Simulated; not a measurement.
## Amorphous C: valence band and core levels

How wide do site differences make the core lines of amorphous C?

Main program and level: unnamed code; DFT, PBEsol, plane-wave PAW, scalar-relativistic; PAW set soft_1.

Most raw output is cut from this account.

**1. Starting point**

The cell holds 36 atoms: 36 C. Its edges and angles: a = 6.512 Å, b = 6.512 Å, c = 6.512 Å, α = 90.0°, β = 90.0°, γ = 90.0°. How the cell was made: glass; density 2.6 g/cm³; hottest run set to 3500 K; random start, relaxed, three short dynamics runs, relaxed.

**2. Relaxation**

Random starting positions are first pushed apart, with loose settings.

Contents of input.yaml:

```yaml
crystal:
  lattice:
    - [6.5121219206, 0.0, 0.0]
    - [0.0, 6.5121219206, 0.0]
    - [0.0, 0.0, 6.5121219206]
  atoms:
    - { symbol: C, position: [0.2616121342, 0.2984911434, 0.8142257406] }
    - { symbol: C, position: [0.0919159421, 0.600100526, 0.7285605268] }
    - { symbol: C, position: [0.1879010734, 0.0551466273, 0.2749693679] }
    - { symbol: C, position: [0.6574330149, 0.5622656628, 0.1500622633] }
    - { symbol: C, position: [0.4326307908, 0.6692972986, 0.4227846733] }
    - { symbol: C, position: [0.6331843993, 0.9674359525, 0.6830648223] }
    - { symbol: C, position: [0.3916248331, 0.1872525697, 0.3459606656] }
    - { symbol: C, position: [0.3181466006, 0.9242168965, 0.4709098854] }
[... 24 atom lines left out ...]
    - { symbol: C, position: [0.9889826274, 0.9634961174, 0.9878528399] }
    - { symbol: C, position: [0.2455694152, 0.5988832018, 0.4358691437] }
    - { symbol: C, position: [0.3584517288, 0.0880217305, 0.1507389914] }
    - { symbol: C, position: [0.1815195187, 0.7381557834, 0.1802473626] }
kpoints:
  mp_grid: { grid: [1, 1, 1] }
scf:
  occupations: { method: fermi_dirac, width: 0.1 }
  n_extra_bands: 24
hamiltonian:
  xc: pbesol
  pseudopotentials: { kind: paw, paw: { folder: soft_1 }, xc_functional: pbe }
output:
  forces: true
basis:
  ecutwfc: 320
relax:
  f_tol: 0.2
  max_steps: 25
```

The run is started by

```sh
$ dft run input.yaml --threads 8 --pin off --max-ram 23552MiB --backend cpu --events-out ev --progress --plain --runs-dir out
```

The job ended after 11 s (8 threads of Arm Neoverse V2, shared host; peak memory 0.33 GiB).

The run stopped before the relaxation met all its tests.

The program's message: “Error: geometry relaxation did not converge after 25 steps: max|allowed force component| = 1.26e0 eV/Å (threshold 2.0e-1). Raise `relax.max_steps` over both its present limit and 25, loosen `relax.f_t …”

**3. Dynamics at 3500 K**

A short run with the thermostat set to 3500 K, starting from rest and too brief to equilibrate, lets the random network rearrange; the cutoff and mesh are cut down, since only a plausible structure is wanted. It starts from the last accepted geometry of the run before, which hadn't met its force target.

Contents of input.yaml:

```yaml
crystal:
  lattice:
    - [6.5121219206, 0.0, 0.0]
    - [0.0, 6.5121219206, 0.0]
    - [0.0, 0.0, 6.5121219206]
  atoms:
    - { symbol: C, position: [0.30846981, 0.3405251, 0.7568616] }
    - { symbol: C, position: [0.20661852, 0.67518868, 0.69224886] }
    - { symbol: C, position: [0.17915328, -0.02661053, 0.26852553] }
    - { symbol: C, position: [0.55450067, 0.45427543, 0.1660144] }
    - { symbol: C, position: [0.34034206, 0.64342146, 0.50791187] }
    - { symbol: C, position: [0.68053947, 1.00721241, 0.78400805] }
    - { symbol: C, position: [0.45249383, 0.10524112, 0.45329357] }
    - { symbol: C, position: [0.299583, 0.92388043, 0.47832643] }
[... 24 atom lines left out ...]
    - { symbol: C, position: [1.00099585, 0.91865464, 0.99783513] }
    - { symbol: C, position: [0.23388982, 0.49738319, 0.38872122] }
    - { symbol: C, position: [0.34004508, 0.13602771, 0.24604284] }
    - { symbol: C, position: [0.1490442, 0.80376566, 0.10416835] }
kpoints:
  mp_grid: { grid: [1, 1, 1] }
scf:
  occupations: { method: fermi_dirac, width: 0.1 }
  n_extra_bands: 24
hamiltonian:
  xc: pbesol
  pseudopotentials: { kind: paw, paw: { folder: soft_1 }, xc_functional: pbe }
output:
  forces: true
basis:
  ecutwfc: 320
md:
  timestep: 1.5
  n_steps: 495
  ensemble: nvt_langevin
  temperature: 3500
  seed: 1
```

It took 3.3 min on 8 threads; peak memory 0.33 GiB; 19 min of CPU time.

The trajectory, sampled:

```
time (fs)  T (K)  potential (meV/atom)
      0.0      0                   0.0
     49.5   1334                 114.4
     99.0   2686                 118.1
    148.5   2576                 270.3
    198.0   3387                 271.7
    247.5   3679                 265.6
    297.0   4138                 246.1
    346.5   3474                 230.1
    396.0   3200                 302.2
    445.5   3905                 103.9
    495.0   3860                  53.7
    544.5   3559                 231.8
    594.0   3868                 253.1
    643.5   3407                 176.7
    693.0   2715                 156.4
    742.5   2872                 251.2
```

Mean square displacement at the end: C 1.2 Å².

Positions (Å) and forces (eV/Å) at 742.5 fs:

```xyz
36
Lattice="6.512 0.000 0.000 0.000 6.512 0.000 0.000 0.000 6.512" Properties=species:S:1:pos:R:3:forces:R:3 pbc="T T T"
C     1.941    2.941    6.105   -0.416   -5.080   -1.094
C     0.218    5.050    5.032   -8.816   -1.321    0.897
C     0.242    1.456    1.559   -4.526   -0.374   -0.532
C     2.471    2.020    0.757    1.487    0.981   -3.087
C     0.637    5.125    3.674    5.982   -0.482   -2.245
C     3.833    7.008    4.463   -6.372   -1.416   -2.137
C     2.041    0.265    2.594    4.076    0.697    1.388
C     1.327    6.348    3.952    4.585    1.309   -9.591
C     4.310    2.131    2.779    0.049   -4.262   -4.572
C     0.987    7.260    4.922   -0.917    2.050    1.618
C     3.037    4.316    2.844   -5.985    8.950    1.206
C     2.298    5.214    5.994    1.898    5.853    2.931
C     5.715    4.084    4.697   -4.526   -2.072    4.950
C     1.760    2.500    3.535   -2.036    1.529    0.888
C     2.416    6.353    4.937    1.233    0.318    4.258
C     1.270    2.142    4.736    0.438   -3.010    2.181
C    -0.306    0.209    5.528    6.143   -1.075   -0.921
C    -0.882    3.648    3.228   -0.758    0.476   -1.019
C     3.362    7.576    3.312    2.293    1.747   -0.788
C    -1.864    4.412    0.751    3.776   -1.056   -3.187
C     4.040    3.564    2.875   10.788   -6.059   -2.580
C     5.046    1.948    6.157   -3.362    4.137    3.239
C     6.009    2.116    2.502   -4.252    0.351    1.948
C     3.549    5.370    0.828   -0.315    3.468   -1.144
C     4.936    7.294    5.249   -4.518   -0.588    0.506
C     3.989    1.610    0.870   -2.832    1.488   -3.186
C     4.803    3.663    5.898    3.277   -2.280   -1.546
C    -0.147    4.943    1.050   -0.466   -2.757   -1.413
C     2.020    3.989    3.780   -1.222   -1.187    1.077
C     2.923    5.617    2.259    0.568   -2.405   -4.816
C     2.143    4.035    5.318    3.679   -2.899   -0.714
C     0.832    4.924    6.337   -0.349    0.358    2.827
C     4.368    6.800    6.748    1.645    0.126    4.229
C     0.026    4.540    2.375   -0.585    2.586    4.629
C     1.635    1.319    1.575    0.610    0.724    1.658
C    -0.565    7.255    0.327   -0.274    1.178    4.140
```

From the last frames. Table of pair distribution g(r), C–C by r; read off at these points:

```csv
r (Å),"pair distribution g(r), C–C"
0.03,0
0.14,0
0.26,0
0.37,0
0.54,0
0.66,0
0.77,0
0.88,0
1.00,0
1.11,0
1.23,0.149
1.34,1.66
1.45,2.89
1.51,2.25
1.62,1.24
1.74,0.690
1.85,0.456
1.97,0.212
2.08,0.120
2.19,0.464
2.36,0.878
2.48,1.20
2.59,1.68
2.71,1.10
2.82,1.09
2.93,0.985
3.05,1.01
3.22,0.811
3.33,0.897
3.45,0.876
3.56,1.31
3.62,1.43
3.68,1.06
3.79,1.15
3.90,1.05
4.02,1.10
4.19,0.937
4.30,0.925
4.36,1.05
4.42,0.908
4.53,0.921
```

Beyond half the shortest lattice vector, 3.3 Å, g(r) counts periodic images.

This step gave:

```yaml
free_energy: -8833.2236 eV
energy_at_zero_smearing: -8833.1925 eV
smearing_term_ts: 0.06220 eV
fermi_energy: 8.856 eV
gap_by_band_count: 0.6808 eV
symmetry_operations: 1
```

**4. Dynamics at 1925 K**

A short run with the thermostat set to 1925 K, starting from rest and too brief to equilibrate, lets it settle further; the cutoff and mesh are cut down, since only a plausible structure is wanted.

Contents of input.yaml:

```yaml
crystal:
  lattice:
    - [6.5121219206, 0.0, 0.0]
    - [0.0, 6.5121219206, 0.0]
    - [0.0, 0.0, 6.5121219206]
  atoms:
    - { symbol: C, position: [0.2980659111, 0.4515584178, 0.9374143723] }
    - { symbol: C, position: [0.0334123329, 0.7754630684, 0.7726987638] }
    - { symbol: C, position: [0.0372029758, 0.2235819816, 0.2393949462] }
    - { symbol: C, position: [0.3794978154, 0.3102291083, 0.1161803745] }
    - { symbol: C, position: [0.0978816762, 0.7870208749, 0.5641698547] }
    - { symbol: C, position: [0.5885237192, 1.0761125947, 0.6853664897] }
    - { symbol: C, position: [0.3133845971, 0.0406942247, 0.3982594766] }
    - { symbol: C, position: [0.2038210662, 0.9748235911, 0.6069384546] }
[... 24 atom lines left out ...]
    - { symbol: C, position: [0.6708045651, 1.0441504925, 1.0362398526] }
    - { symbol: C, position: [0.0040267998, 0.6972115358, 0.364717602] }
    - { symbol: C, position: [0.2510228978, 0.2025730129, 0.2418905387] }
    - { symbol: C, position: [-0.0867170435, 1.1141425707, 0.0501500765] }
kpoints:
  mp_grid: { grid: [1, 1, 1] }
scf:
  occupations: { method: fermi_dirac, width: 0.1 }
  n_extra_bands: 24
hamiltonian:
  xc: pbesol
  pseudopotentials: { kind: paw, paw: { folder: soft_1 }, xc_functional: pbe }
output:
  forces: true
basis:
  ecutwfc: 320
md:
  timestep: 1.5
  n_steps: 396
  ensemble: nvt_langevin
  temperature: 1925
  seed: 1
```

It took 2.3 min on 8 threads; peak memory 0.33 GiB; 14 min of CPU time.

The trajectory, sampled:

| time (fs) | T (K) | potential (meV/atom) |
| --- | --- | --- |
| 0.0 | 0 | 0.0 |
| 39.0 | 2092 | -214.3 |
| 79.5 | 2254 | -242.6 |
| 118.5 | 1961 | -293.4 |
| 159.0 | 2453 | -352.8 |
| 198.0 | 1839 | -367.0 |
| 237.0 | 2070 | -403.7 |
| 277.5 | 1829 | -396.7 |
| 316.5 | 1623 | -343.2 |
| 357.0 | 1983 | -373.0 |
| 396.0 | 1891 | -353.2 |
| 435.0 | 2141 | -387.1 |
| 475.5 | 1952 | -373.4 |
| 514.5 | 1737 | -351.0 |
| 555.0 | 1899 | -358.9 |
| 594.0 | 2144 | -408.8 |

Mean square displacement at the end: C 0.18 Å².

Positions (Å) and forces (eV/Å) at 594.0 fs:

```xyz
36
Lattice="6.512 0.000 0.000 0.000 6.512 0.000 0.000 0.000 6.512" Properties=species:S:1:pos:R:3:forces:R:3 pbc="T T T"
C     1.284    3.265    6.313   -2.309   -2.640    2.245
C    -0.450    5.176    5.234   -1.198    1.657    2.241
C    -0.653    1.368    1.822    3.310    0.307    0.032
C     1.683    2.085    0.801   -0.926   -1.121    4.573
C     0.023    5.557    3.862   -1.287   -2.278    1.179
C     3.021    7.790    5.181    1.500   -2.385   -1.773
C     1.500    0.433    2.714    4.798    2.232    3.132
C     0.754    6.741    3.978    0.701   -1.750   -0.219
C     3.677    2.261    2.404   -3.511    1.329   -0.153
C     0.507    7.415    5.394    0.855    1.592   -3.393
C     2.557    4.656    3.047    1.213   -2.345    3.196
C     1.953    5.599    6.583   -1.051    2.889   -2.524
C     5.031    4.141    5.145    0.201   -1.128   -1.729
C     1.754    2.754    4.182   -1.581   -3.849   -0.535
C     1.887    6.864    5.570   -1.192   -1.056    1.177
C     0.784    2.334    5.121    0.366    3.312    2.711
C    -0.723    0.235    5.888   -2.083   -0.548    1.382
C    -1.461    3.750    3.381    0.096   -0.467   -1.703
C     2.564    8.147    3.453    1.214    2.717    0.769
C    -2.265    4.508    0.970   -1.591   -1.564    1.634
C     3.580    3.809    2.363    3.877   -0.982    2.245
C     3.710    2.200    6.250    2.591    2.254   -2.159
C     5.124    2.310    2.458   -0.350   -1.332    2.823
C     3.055    5.594    1.034    2.679    3.021    0.164
C     4.353    7.314    5.819   -1.790    0.713    0.308
C     3.239    1.776    1.054   -3.458   -1.835   -0.756
C     4.229    3.665    6.163    0.475   -1.232   -0.452
C    -0.752    5.212    1.405   -0.087   -1.092   -1.782
C     2.084    4.053    4.405    2.359    3.975   -1.622
C     2.480    5.794    2.409   -2.771    0.883   -1.077
C     1.985    4.420    5.828    2.012   -5.759   -6.582
C     0.548    4.978    6.697   -3.404   -2.532    0.399
C     3.864    6.820    7.294    1.642    1.814   -2.459
C    -0.489    4.753    2.813   -0.722    2.132    1.770
C     0.869    1.358    1.811    0.016    2.938   -4.562
C    -1.094    6.634    0.950   -0.595    2.129    1.498
```

From the last frames. The pair distribution g(r), C–C by r; read off at these points:

```
r (Å)  pair distribution g(r), C–C
 0.03                            0
 0.14                            0
 0.26                            0
 0.37                            0
 0.54                            0
 0.66                            0
 0.77                            0
 0.88                            0
 1.00                            0
 1.11                            0
 1.23                       0.0991
 1.34                         1.08
 1.51                         3.20
 1.62                         1.92
 1.74                        0.788
 1.85                        0.260
 1.97                       0.0770
 2.08                        0.241
 2.19                        0.278
 2.36                        0.878
 2.48                         1.47
 2.59                         1.64
 2.71                         1.47
 2.82                         1.28
 2.93                        0.924
 3.05                        0.865
 3.22                        0.718
 3.33                        0.723
 3.45                        0.889
 3.56                         1.16
 3.62                         1.32
 3.68                         1.27
 3.79                         1.23
 3.90                         1.01
 4.02                         1.12
 4.19                        0.903
 4.30                        0.864
 4.42                        0.805
 4.53                        0.888
```

Beyond half the shortest lattice vector, 3.3 Å, g(r) counts periodic images.

Numbers from this step:

```yaml
free_energy: -8847.9403 eV
energy_at_zero_smearing: -8847.9400 eV
smearing_term_ts: 6.08e-4 eV
fermi_energy: 8.942 eV
gap_by_band_count: 1.763 eV
```

**5. Dynamics at 300 K**

A short run with the thermostat set to 300 K, starting from rest and too brief to equilibrate, lets it settle further; the cutoff and mesh are cut down, since only a plausible structure is wanted.

Contents of input.yaml:

```yaml
crystal:
  lattice:
    - [6.5121219206, 0.0, 0.0]
    - [0.0, 6.5121219206, 0.0]
    - [0.0, 0.0, 6.5121219206]
  atoms:
    - { symbol: C, position: [0.1971371947, 0.5013865645, 0.9694840474] }
    - { symbol: C, position: [-0.0691689064, 0.7947539258, 0.8037586261] }
    - { symbol: C, position: [-0.1002913077, 0.2100920687, 0.2798386852] }
    - { symbol: C, position: [0.2584202674, 0.3201785514, 0.1230523402] }
    - { symbol: C, position: [0.0035979588, 0.8533041839, 0.5930775397] }
    - { symbol: C, position: [0.4639086677, 1.1962701561, 0.7955958206] }
    - { symbol: C, position: [0.2302655096, 0.066482981, 0.416754678] }
    - { symbol: C, position: [0.11582478, 1.0351549926, 0.6108700556] }
[... 24 atom lines left out ...]
    - { symbol: C, position: [0.5933521826, 1.0472051404, 1.120070393] }
    - { symbol: C, position: [-0.0750642019, 0.7299422487, 0.4318914241] }
    - { symbol: C, position: [0.1333925457, 0.20853492, 0.2781401869] }
    - { symbol: C, position: [-0.1679269321, 1.018784548, 0.1459319278] }
kpoints:
  mp_grid: { grid: [1, 1, 1] }
scf:
  occupations: { method: fermi_dirac, width: 0.1 }
  n_extra_bands: 24
hamiltonian:
  xc: pbesol
  pseudopotentials: { kind: paw, paw: { folder: soft_1 }, xc_functional: pbe }
output:
  forces: true
basis:
  ecutwfc: 320
md:
  timestep: 1.5
  n_steps: 264
  ensemble: nvt_langevin
  temperature: 300
  seed: 1
```

It took 74 s on 8 threads; peak memory 0.33 GiB; 7.4 min of CPU time.

Rows from the run:

```
time (fs)  T (K)  potential (meV/atom)
      0.0      0                   0.0
     27.0    795                -148.9
     52.5    730                -170.7
     79.5    427                -161.2
    105.0    465                -178.6
    132.0    472                -177.7
    159.0    457                -185.7
    184.5    390                -188.2
    211.5    403                -197.0
    237.0    310                -194.7
    264.0    313                -195.2
    291.0    318                -194.2
    316.5    357                -209.7
    343.5    315                -203.4
    369.0    340                -208.1
    396.0    274                -208.7
```

Mean square displacement at the end: C 0.029 Å².

Positions (Å) and forces (eV/Å) at 396.0 fs:

```xyz
36
Lattice="6.512 0.000 0.000 0.000 6.512 0.000 0.000 0.000 6.512" Properties=species:S:1:pos:R:3:forces:R:3 pbc="T T T"
C     1.088    3.240    6.341   -0.136   -0.313   -0.269
C    -0.657    5.138    5.336    1.328    0.047   -0.247
C    -0.623    1.384    1.873    0.428   -0.464   -0.014
C     1.568    2.074    0.830    0.886    0.164    1.125
C    -0.085    5.401    3.932    1.226    1.373    1.173
C     2.970    7.500    4.851   -0.448   -0.310    1.143
C     1.657    0.516    2.762   -0.985   -1.293    1.793
C     0.820    6.549    4.014    0.033    0.171    0.609
C     3.569    2.177    2.327   -1.757    0.304    0.557
C     0.297    7.426    5.257    1.580   -0.612   -0.813
C     2.654    4.583    3.055   -0.556    1.438   -0.651
C     1.833    5.460    6.363    0.187    0.719   -0.192
C     4.963    4.024    5.017   -1.446   -1.322    0.363
C     1.653    2.624    4.179   -0.314    0.488   -0.302
C     1.699    6.632    5.329   -0.122    0.537   -0.111
C     0.658    2.359    5.152    0.039   -0.301   -0.248
C    -0.911    0.169    5.904    0.781    1.086   -1.082
C    -1.565    3.641    3.387    0.797    0.088   -1.307
C     2.513    8.092    3.436    1.819    1.287    0.719
C    -2.316    4.390    0.971   -1.386    0.168    0.281
C     3.650    3.696    2.360    1.445    0.880    1.329
C     3.675    2.146    6.086    0.192    0.528    1.061
C     5.031    2.137    2.636    0.570   -0.426   -0.131
C     3.052    5.614    0.922   -1.420   -1.278    0.059
C     4.192    7.303    5.718    0.218   -0.833   -1.100
C     3.051    1.710    0.892    0.023    0.069    0.051
C     4.164    3.521    6.054    0.817    0.326   -0.144
C    -0.841    5.153    1.366    0.305   -1.014   -0.673
C     2.115    3.998    4.314    0.080   -1.544   -3.249
C     2.414    5.758    2.343    0.481   -1.698   -0.225
C     2.090    4.194    5.632   -0.728   -0.154    2.236
C     0.328    4.706    6.688   -0.570    0.407   -0.218
C     3.784    6.798    7.107    0.364    2.110    0.543
C    -0.613    4.760    2.882   -1.574   -0.787   -1.237
C     0.896    1.393    1.795   -2.405    0.164   -1.238
C    -1.195    6.692    0.953    0.245   -0.007    0.410
```

From the last frames. Pair distribution g(r), C–C against r; read off at these points:

```csv
r (Å),"pair distribution g(r), C–C"
0.03,0
0.20,0
0.31,0
0.48,0
0.66,0
0.83,0
0.94,0
1.11,0
1.28,0
1.45,2.36
1.57,4.18
1.74,0.419
1.91,0.0408
2.02,0
2.19,0.402
2.36,0.878
2.48,1.89
2.54,1.39
2.65,1.90
2.82,1.08
2.99,0.690
3.11,0.687
3.28,0.721
3.45,1.32
3.62,1.34
3.73,1.13
3.90,1.10
3.96,1.33
4.07,1.17
4.25,0.850
4.36,0.807
4.53,0.834
```

Beyond half the shortest lattice vector, 3.3 Å, g(r) counts periodic images.

Numbers from this step:

```yaml
free_energy: -8855.4547 eV
fermi_energy: 8.964 eV
gap_by_band_count: 2.323 eV
```

[end of part 1 of 3]

[Logs are printed without paths, hosts, clocks, repeated set-up lines and the standing remarks that a program may print on its own settings, such as how far it seeks lower states.]

[Hosts, paths, dates, database ids (printed as entryN), source tags and the programs' standing remarks are cut or masked in the printed files.]

[Maps of the electrostatic potential energy from the program leave out the sawtooth potential of an applied field or a dipole correction, so their vacuum need not be flat; work functions include it.]
